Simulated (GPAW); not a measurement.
# wurtzite (GaN)₁₋ₓ(InN)ₓ at x = 0.25: the N K absorption edge, part 2 of 3

Aim: the N K edge in wurtzite (GaN)₁₋ₓ(InN)ₓ at x = 0.25, one member of a composition series.

GPAW 26.7.0; X-ray absorption from dipole matrix elements to empty bands, plane-wave PAW LDA.

So far. Step 3 (Ground state of the crystal): The mesh shows a gap of 1.09 eV. The excited electron is kept all the same, so that all members of the series, with or without a gap, are treated alike.

## 5. Spectrum with XCH, N atom 2

The holes are 5.3 Å apart. In GPAW the data set carries the hole's charge, so charge=0 means a charged cell and charge=-1 a neutral one. The excited electron is kept in the cell, where it fills the lowest empty states and screens the hole. After the field has converged, empty bands are computed with the density fixed and the dipole matrix elements are summed.

The absorber has 3 Ga at 1.99 Å and 1 In at 2.14 Å (distorted tetrahedral).

xas.py

```python
import numpy as np
from ase import Atoms
from ase.parallel import parprint, paropen
from gpaw import GPAW, PW, FermiDirac, Mixer, MixerDif, setup_paths
from gpaw.test import gen
setup_paths.insert(0, '.')
gen('N', name='fch1s', xcname='LDA', corehole=(1, 0, 1), write_xml=True)
from gpaw.mpi import world
world.barrier()

atoms = Atoms('GaNInNGaNGaNGaNGaNGaNInN',
    cell=[[6.556, 0, 0],
     [0, 5.677663, 0],
     [0, 0, 5.3145]],
    scaled_positions=[[0.0048604, 0.9959135, 0.999739],
     [0.0023072, 0.3340881, 0.0990402],
     [0.0068496, 0.332908, 0.5019253],
     [0.0146742, 0.9846891, 0.6343463],
     [0.2550297, 0.5050854, 0.0014165],
     [0.2524386, 0.8336412, 0.1300411],
     [0.2557548, 0.8342755, 0.5025995],
     [0.2661809, 0.5147329, 0.6328695],
     [0.4955849, 0.0052752, 0.0014349],
     [0.4982865, 0.3337797, 0.1301004],
     [0.4951579, 0.3343255, 0.5025804],
     [0.4845318, 0.0147972, 0.6329217],
     [0.7458253, 0.4959355, 0.9997229],
     [0.7481755, 0.8341572, 0.0991467],
     [0.7439792, 0.833003, 0.5018525],
     [0.7362555, 0.484749, 0.6343451]],
    pbc=True)
atoms.calc = calc = GPAW(legacy_gpaw=True, mode=PW(500, force_complex_dtype=True), xc='LDA', setups={1: 'fch1s'},
    kpts={'size': (3, 3, 3), 'gamma': True}, occupations=FermiDirac(0.04),
    charge=-1, mixer=Mixer(0.1, 5, 50), maxiter=150,
    convergence={'density': 0.0001, 'eigenstates': 1e-6}, txt='scf.txt')
energy = atoms.get_potential_energy() + calc.get_reference_energy()
ef = calc.get_fermi_level()
out = dict(energy=energy, fermi=ef, forces=atoms.get_forces().tolist())
parprint(f'all-electron energy {energy:.4f} eV, Fermi level {ef:.4f} eV')
ev = np.array([[calc.get_eigenvalues(k, s) for k in range(len(calc.get_ibz_k_points()))] for s in range(calc.get_number_of_spins())])
out['homo'], out['lumo'], out['counts'] = ev[ev < ef].max(), ev[ev > ef].min(), sorted(set((ev < ef).sum((0, 2)).tolist()))
out['filled'] = (ev[:, 0] < ef).sum(1).tolist()

from ase.units import Ha
from gpaw.xas import dipole_matrix_elements
nb = int(calc.get_number_of_electrons() / 2) + 103
top, nb = nb, nb + 8 + nb // 12
nscf = calc.fixed_density(kpts={'size': (4, 4, 4), 'gamma': True}, nbands=nb,
    convergence={'bands': top, 'eigenstates': 5e-3}, maxiter=60, txt='nscf.txt')
cell = atoms.cell.array
ops = [cell.T @ U.T @ np.linalg.inv(cell.T) for U in nscf.wfs.kd.symmetry.op_scc]
filled = [42]  # bands filled in the ground state, by spin
E = np.arange(-6, 30, 0.1)
fwhm = np.interp(E, [4, 25], [0.9, 3.5])
Y, X, zero, highest = 0, 0, 1e9, 1e9
for spin in range(nscf.get_number_of_spins()):
    wfs = nscf.wfs
    mine = wfs.bd.get_slice()  # this rank's bands
    A = dipole_matrix_elements(wfs.setups[1])
    eps = np.zeros((wfs.kd.nibzkpts, nb))
    d = np.zeros((3, A.shape[1], wfs.kd.nibzkpts, nb), complex)
    for kpt in wfs.kpt_u:
        if kpt.s == spin and 1 in kpt.P_ani:
            eps[kpt.k, mine] = kpt.eps_n * Ha
            d[:, :, kpt.k, mine] = (kpt.weight * wfs.nspins / 2) ** 0.5 * np.inner(A, kpt.P_ani[1])
    world.sum(eps)
    world.sum(d)
    T = np.einsum('amkn,bmkn->abkn', d, d.conj()).real
    T = sum(np.einsum('ai,ijkn,bj->abkn', R, T, R) for R in ops) / len(ops)
    empty = np.ones_like(eps, bool) & (np.arange(nb) >= filled[spin])
    zero, highest = min(zero, eps[empty].min()), min(highest, eps[:, top - 1].min())
    lines = [(eps, T, empty)] if spin == 0 else lines + [(eps, T, empty)]
for eps, T, empty in lines:
    f = np.einsum('aakn->akn', T).reshape(3, -1)
    x = eps.ravel() - zero
    w = np.interp(x, E, fwhm) / 2.35482
    g = np.exp(-0.5 * ((E[:, None] - x) / w) ** 2) / (w * (2 * np.pi) ** 0.5)
    Y = Y + (f * empty.ravel()) @ g.T
    X = X + (f * ~empty.ravel()) @ g.T
out.update(E=E.round(2).tolist(), xas=Y.tolist(), xes=X.tolist(), zero=zero, valid=highest - zero, nk=len(eps), nb=nb)
for i in range(0, len(E), 10):
    parprint(f'{E[i]:7.2f}', *(f'{v:10.3e}' for v in Y[:, i]))
import json
with paropen('out.json', 'w') as f:
    json.dump(out, f)
```

Started as:

```bash
OMP_NUM_THREADS=1 mpirun -n 4 gpaw python xas.py
```

Numbers of over 12 decimals in the logs are rounded to 6 here.

The program printed:

```text
Input parameters:
  charge: -1
  convergence: {density: 0.0001,
                eigenstates: 1e-06}
  kpts: {gamma: True,
         size: (3, 3, 3)}
  maxiter: 150
  mixer: {backend: pulay,
          beta: 0.1,
          method: separate,
          nmaxold: 5,
          weight: 50}
  mode: {ecut: 500.0,
         force_complex_dtype: True,
         name: pw}
  occupations: {fixmagmom: False,
                name: fermi-dirac,
                width: 0.04}
  setups: {1: fch1s}

Initialize ...

[... PAW data sets ...]

Reference energy: -647867.172761  # eV

Spin-paired calculation

[... convergence settings ...]
Symmetries present (total): 1
  [... symmetry matrices ...]

27 k-points: 3 x 3 x 3 Monkhorst-Pack grid
14 k-points in the irreducible part of the Brillouin zone
       k-points in crystal coordinates                weights
   0:     0.00000000    0.00000000    0.00000000          1/27
   1:     0.00000000    0.00000000    0.33333333          2/27
   2:     0.00000000    0.33333333   -0.33333333          2/27
   3:     0.00000000    0.33333333    0.00000000          2/27
   4:     0.00000000    0.33333333    0.33333333          2/27
   5:     0.33333333   -0.33333333   -0.33333333          2/27
   6:     0.33333333   -0.33333333    0.00000000          2/27
   7:     0.33333333   -0.33333333    0.33333333          2/27
   8:     0.33333333    0.00000000   -0.33333333          2/27
   9:     0.33333333    0.00000000    0.00000000          2/27
          ...
  13:     0.33333333    0.33333333    0.33333333          2/27

Wave functions: Plane wave expansion
  Cutoff energy: 500.000 eV
  Number of coefficients (min, max): 5001, 5055
  Pulay-stress correction: 0.000000 eV/Ang^3 (de/decut=0.000000)
  Using FFTW library
  Wavefunction extrapolation:
    Improved wavefunction reuse through dual PAW basis

Occupation numbers: Fermi-Dirac:
  width: 0.0400  # eV

Eigensolver
   Davidson(niter=2)

Densities:
  Coarse grid: 35*30*28 grid
  Fine grid: 70*60*56 grid
  Total Charge: 0.000000

Density mixing:
  Method: separate
  Backend: pulay
  Linear mixing parameter: 0.1
  old densities: 5
  Width of damping distribution: 1.1
  Damping of long wavelength oscillations: 50

[... Hamiltonian set-up ...]
Number of atoms: 16
Number of atomic orbitals: 74
Number of bands in calculation: 55
Number of valence electrons: 85
Bands to converge: occupied

... initialized

Initializing position-dependent things.

Density initialized from atomic densities
Creating initial wave functions:
  55 bands from LCAO basis set

    Ga--------------.
   /|               |
  / |         Ga    |
 *  N               |
 |  |  NGa    NIn   |
 |In|     Ga        |
 |  |    N          |
 |  .---N------N----.
 |N/   Ga N        /
 |/               /
 *-------Ga------*

Atomic positions and initial magnetic moments

Positions:
   0 Ga     0.031865    5.654461    5.313113    ( 0.0000,  0.0000,  0.0000)
   1 N      0.015126    1.896840    0.526349    ( 0.0000,  0.0000,  0.0000)
   2 In     0.044906    1.890139    2.667482    ( 0.0000,  0.0000,  0.0000)
   3 N      0.096204    5.590733    3.371233    ( 0.0000,  0.0000,  0.0000)
   4 Ga     1.671975    2.867705    0.007528    ( 0.0000,  0.0000,  0.0000)
   5 N      1.654987    4.733134    0.691103    ( 0.0000,  0.0000,  0.0000)
   6 Ga     1.676728    4.736735    2.671065    ( 0.0000,  0.0000,  0.0000)
[...]
13 N      4.905039    4.736063    0.526915    ( 0.0000,  0.0000,  0.0000)
  14 In     4.877528    4.729510    2.667095    ( 0.0000,  0.0000,  0.0000)
  15 N      4.826891    2.752241    3.371227    ( 0.0000,  0.0000,  0.0000)

Unit cell:
           periodic     x           y           z      points  spacing
  1. axis:    yes    6.556000    0.000000    0.000000    35     0.1873
  2. axis:    yes    0.000000    5.677663    0.000000    30     0.1893
  3. axis:    yes    0.000000    0.000000    5.314500    28     0.1898

  Lengths:   6.556000   5.677663   5.314500
  Angles:   90.000000  90.000000  90.000000

Effective grid spacing dv^(1/3) = 0.1888

iter:   1  -136.858470
iter:   2  -127.960477   -1.01  -0.72
iter:   3  -118.293278   -0.36  -0.82
iter:   4  -118.129612   -1.87  -1.21
iter:   5  -118.216427   -1.68  -1.26
iter:   6  -117.948599   -1.30  -1.64
iter:   7  -117.690912   -1.85  -1.74
iter:   8  -117.669886   -3.19  -2.34
iter:   9  -117.668628c  -3.89  -2.51
iter:  10  -117.666067c  -3.91  -2.58
iter:  11  -117.665923c  -4.11  -2.93
iter:  12  -117.665539c  -4.88  -3.10
iter:  13  -117.665516c  -5.53  -3.30
iter:  14  -117.665492c  -5.45  -3.43
iter:  15  -117.665479c  -6.45c -3.92
iter:  16  -117.665478c  -7.23c -4.12c

Converged after 16 iterations.

Dipole moment: (-10.007901, 5.251902, -7.998675) |e|*Ang

Energy contributions relative to reference atoms: (reference = -647867.172761)

Kinetic:       +228.726195
Potential:     -201.378026
External:        +0.000000
XC:            -144.755563
Entropy (-ST):   -0.020534
Local:           -0.247816
SIC:             +0.000000
--------------------------
Free energy:   -117.675745
Extrapolated:  -117.665478

Showing only first 2 kpts
 Kpt  Band  Eigenvalues  Occupancy
  0    40      6.16967    2.00000
  0    41      6.23411    2.00000
  0    42      7.02951    2.00000
  0    43      9.73995    0.00000

  1    40      6.04206    2.00000
  1    41      6.08955    2.00000
  1    42      8.59596    2.00000
[...]
Fermi level: 9.18494

No gap
No difference between direct/indirect transitions

Forces in eV/Ang:
  0 Ga   -0.02602   -1.14173   -0.18046
  1 N     0.04113   -0.05152   -0.54258
  2 In   -0.03128   -0.00048    0.62457
  3 N     0.03061    0.24615    0.26656
  4 Ga    1.02166    0.56791   -0.22352
  5 N    -0.25951    0.03740    0.02126
  6 Ga    0.10062    0.09085    0.02254
[...]
13 N     0.25489    0.04289   -0.05697
 14 In   -0.07987    0.07842   -0.02576
 15 N     0.18631   -0.09921    0.25756
Scalar-relativistic atomic LDA calculation for N (Nitrogen, Z=7)
Core hole in 1s state (1s occupation: 1.0)
300 radial gridpoints.
|------------------------------------------------|
|------------------------------------------------|
[... the atom generator's iteration count ...]

Energy contributions:
-------------------------
Kinetic:      +38.530757
XC:            -4.452581
Potential:    -72.816894
-------------------------
Total:        -38.738717

state      eigenvalue         ekin         rmax
-----------------------------------------------
1s^1.0 :   -16.643762    23.347388        0.145
2s^2.0 :    -1.332146     3.154276        0.915
2p^3.0 :    -0.925852     2.958273        0.782
-----------------------------------------------
(units: Bohr and Hartree)

Generating PAW setup
Kinetic energy of the core from tauc = 23.362075
Cutoffs:
rc(s)=1.140
rc(p)=1.000
rc(d)=1.090
rc(vbar)=1.120
rc(comp)=1.090
rc(nct)=1.140

Kinetic energy of the core states: 23.347388
Charge: 1.0
Core electrons: 1.0
Valence electrons: 5.0
Pseudo-core charge: 0.003881
Shape function alpha=8.417
Pseudo-electron charge 4.904142
state    eigenvalue         norm
--------------------------------
2s(2) :    -1.332146     1.098259
*s    :    -0.332146
2p(3) :    -0.925852     0.901248
*p    :     0.074148
*d    :     0.000000
--------------------------------

Diagonalizing with gridspacing h=0.050

state   all-electron     PAW
-------------------------------
2s:      -1.332146    -1.333594
2p:      -0.925852    -0.929974
*d:                   -0.063788
*f:                   -0.013854
-------------------------------
all-electron energy -647984.8382 eV, Fermi level 9.1849 eV
[...]
27.00  8.554e-05  7.888e-05  1.074e-04
  28.00  7.785e-05  7.627e-05  1.038e-04
  29.00  6.747e-05  6.844e-05  9.368e-05
```

The job ended after 69 s (4 MPI ranks of INTEL XEON PLATINUM 8581C at 2.30GHz (Emerald Rapids), shared host; peak memory 0.52 GiB).

The N K spectrum, N atom 2, excited-electron core hole (neutral cell) (energy from the bottom of the conduction band, which holds the excited electron; intensity scaled to a mean of 1 over the first 20 eV):

| E (eV) | isotropic | ε ∥ x | ε ∥ y | ε ∥ z |
| --- | --- | --- | --- | --- |
| -2.0 | 0.00 | 0.00 | 0.00 | 0.00 |
| -1.4 | 0.00 | 0.00 | 0.00 | 0.00 |
| -0.8 | 0.00 | 0.00 | 0.00 | 0.00 |
| -0.2 | 0.00 | 0.00 | 0.00 | 0.00 |
| 0.4 | 0.01 | 0.03 | 0.01 | 0.01 |
| 1.0 | 0.08 | 0.10 | 0.09 | 0.06 |
| 1.6 | 0.24 | 0.24 | 0.20 | 0.29 |
| 2.2 | 0.65 | 0.61 | 0.46 | 0.87 |
| 2.8 | 1.40 | 1.31 | 1.26 | 1.65 |
| 3.4 | 2.02 | 1.96 | 1.82 | 2.27 |
| 4.0 | 2.39 | 2.18 | 2.45 | 2.55 |
| 4.6 | 2.79 | 2.85 | 3.44 | 2.09 |
| 5.2 | 3.21 | 3.61 | 4.10 | 1.91 |
| 5.8 | 2.74 | 3.37 | 2.90 | 1.95 |
| 6.4 | 1.84 | 2.21 | 1.58 | 1.72 |
| 7.0 | 1.35 | 1.45 | 1.14 | 1.47 |
| 7.6 | 1.18 | 0.99 | 0.94 | 1.60 |
| 8.2 | 1.17 | 0.86 | 0.93 | 1.73 |
| 8.8 | 1.02 | 0.84 | 0.94 | 1.29 |
| 9.4 | 0.89 | 0.88 | 0.98 | 0.82 |
| 10.0 | 0.86 | 0.97 | 1.06 | 0.55 |
| 10.6 | 0.85 | 1.05 | 1.10 | 0.41 |
| 11.2 | 0.84 | 1.07 | 1.05 | 0.39 |
| 11.8 | 0.74 | 0.92 | 0.86 | 0.44 |
| 12.4 | 0.59 | 0.66 | 0.62 | 0.51 |
| 13.0 | 0.47 | 0.44 | 0.43 | 0.54 |
| 13.6 | 0.39 | 0.32 | 0.33 | 0.53 |
| 14.2 | 0.35 | 0.27 | 0.28 | 0.50 |
| 14.8 | 0.35 | 0.27 | 0.28 | 0.50 |
| 15.4 | 0.39 | 0.32 | 0.32 | 0.52 |
| 16.0 | 0.44 | 0.39 | 0.39 | 0.53 |
| 16.6 | 0.48 | 0.44 | 0.46 | 0.55 |
| 17.2 | 0.53 | 0.50 | 0.52 | 0.58 |
| 17.8 | 0.60 | 0.58 | 0.59 | 0.62 |
| 18.4 | 0.67 | 0.69 | 0.67 | 0.65 |
| 19.0 | 0.74 | 0.80 | 0.75 | 0.66 |
| 19.6 | 0.79 | 0.90 | 0.85 | 0.63 |
| 20.2 | 0.85 | 0.99 | 0.98 | 0.58 |
| 20.8 | 0.92 | 1.09 | 1.12 | 0.56 |
| 21.4 | 0.99 | 1.16 | 1.24 | 0.58 |
| 22.0 | 1.04 | 1.19 | 1.27 | 0.65 |
| 22.6 | 1.04 | 1.15 | 1.22 | 0.74 |
| 23.2 | 0.99 | 1.06 | 1.10 | 0.81 |
| 23.8 | 0.92 | 0.95 | 0.94 | 0.86 |
| 24.4 | 0.84 | 0.85 | 0.81 | 0.87 |
| 25.0 | 0.78 | 0.78 | 0.71 | 0.86 |
| 25.6 | 0.75 | 0.74 | 0.65 | 0.85 |
| 26.2 | 0.73 | 0.71 | 0.63 | 0.85 |

Main maxima below 24 eV (height): 5.3 eV (3.21) and 22.3 eV (1.04). A K edge sees empty p states on the absorber.

The total-energy difference is 402.33 eV. One term is added: -7.76 eV, since the hole is spin-paired here and a spin-polarised one costs that much less in the free atom (computed apart). The photon energy is then 394.57 eV. The functional leaves an error in such absolute values: in the free atom LDA prices this hole 3.5 eV below PBE (computed apart), and PBE is itself good to a few eV.

## 6. Cell without a hole, the energy reference

The absorbing element, whose data set is made anew, changes for the next run, so it gets a reference energy of its own.

scf.py

```python
import numpy as np
from ase import Atoms
from ase.parallel import parprint, paropen
from gpaw import GPAW, PW, FermiDirac, Mixer, MixerDif, setup_paths
from gpaw.test import gen
setup_paths.insert(0, '.')
gen('Ga', name='nch1s', xcname='LDA', corehole=(1, 0, 0), write_xml=True)
from gpaw.mpi import world
world.barrier()

atoms = Atoms('GaNInNGaNGaNGaNGaNGaNInN',
    cell=[[6.556, 0, 0],
     [0, 5.677663, 0],
     [0, 0, 5.3145]],
    scaled_positions=[[0.0048604, 0.9959135, 0.999739],
     [0.0023072, 0.3340881, 0.0990402],
     [0.0068496, 0.332908, 0.5019253],
     [0.0146742, 0.9846891, 0.6343463],
     [0.2550297, 0.5050854, 0.0014165],
     [0.2524386, 0.8336412, 0.1300411],
     [0.2557548, 0.8342755, 0.5025995],
     [0.2661809, 0.5147329, 0.6328695],
     [0.4955849, 0.0052752, 0.0014349],
     [0.4982865, 0.3337797, 0.1301004],
     [0.4951579, 0.3343255, 0.5025804],
     [0.4845318, 0.0147972, 0.6329217],
     [0.7458253, 0.4959355, 0.9997229],
     [0.7481755, 0.8341572, 0.0991467],
     [0.7439792, 0.833003, 0.5018525],
     [0.7362555, 0.484749, 0.6343451]],
    pbc=True)
atoms.calc = calc = GPAW(legacy_gpaw=True, mode=PW(500, force_complex_dtype=True), xc='LDA', setups={4: 'nch1s'},
    kpts={'size': (3, 3, 3), 'gamma': True}, occupations=FermiDirac(0.02),
    charge=0, mixer=Mixer(0.1, 5, 50), maxiter=150,
    convergence={'density': 0.0001, 'eigenstates': 1e-6}, txt='scf.txt')
energy = atoms.get_potential_energy() + calc.get_reference_energy()
ef = calc.get_fermi_level()
out = dict(energy=energy, fermi=ef, forces=atoms.get_forces().tolist())
parprint(f'all-electron energy {energy:.4f} eV, Fermi level {ef:.4f} eV')
ev = np.array([[calc.get_eigenvalues(k, s) for k in range(len(calc.get_ibz_k_points()))] for s in range(calc.get_number_of_spins())])
out['homo'], out['lumo'], out['counts'] = ev[ev < ef].max(), ev[ev > ef].min(), sorted(set((ev < ef).sum((0, 2)).tolist()))
out['filled'] = (ev[:, 0] < ef).sum(1).tolist()
import json
with paropen('out.json', 'w') as f:
    json.dump(out, f)
```

Started as:

```bash
OMP_NUM_THREADS=1 mpirun -n 4 gpaw python scf.py
```

The program printed:

```text
Input parameters:
  convergence: {density: 0.0001,
                eigenstates: 1e-06}
  kpts: {gamma: True,
         size: (3, 3, 3)}
  maxiter: 150
  mixer: {backend: pulay,
          beta: 0.1,
          method: separate,
          nmaxold: 5,
          weight: 50}
  mode: {ecut: 500.0,
         force_complex_dtype: True,
         name: pw}
  occupations: {fixmagmom: False,
                name: fermi-dirac,
[...]
4s(2) :    -0.336865     1.140380
*s    :     0.663135
4p(1) :    -0.100461     1.012264
*p    :     0.899539
*d    :     0.000000
--------------------------------

Diagonalizing with gridspacing h=0.050

state   all-electron     PAW
-------------------------------
4s:      -0.336865    -0.337024
4p:      -0.100461    -0.100552
*d:                    0.030615
*f:                    0.065359
-------------------------------
all-electron energy -648387.1713 eV, Fermi level 6.8291 eV
[key lines of the parts left out:]
Converged after 14 iterations.
Dipole moment: (-9.820435, 5.347996, -8.007368) |e|*Ang
Free energy:   -103.258272
Fermi level: 6.82912
```

Run time: 18 s. Hardware: 4 MPI ranks; peak memory 0.29 GiB.

Reference energy: -648387.171 eV with the cores included.

(Continued in part 3 of 3.)

[Banner, clock and machine lines of the logs are left out without a mark of their own.]

[Logs are printed without paths, hosts, clocks, repeated set-up lines and the standing remarks that a program may print on its own settings, such as how far it seeks lower states.]

[Hosts, paths, dates, database ids (printed as entryN), source tags and the programs' standing remarks are cut or masked in the printed files.]

[Lists of maxima count a maximum above −3 eV only where it reaches 4 % of the highest in the window and stands out from its surroundings by 2 % of it (1.5 % where it reaches 55 %); shoulders and weaker maxima are passed over, and of the rest the first, up to two pre-edge ones and the few strongest are named.]
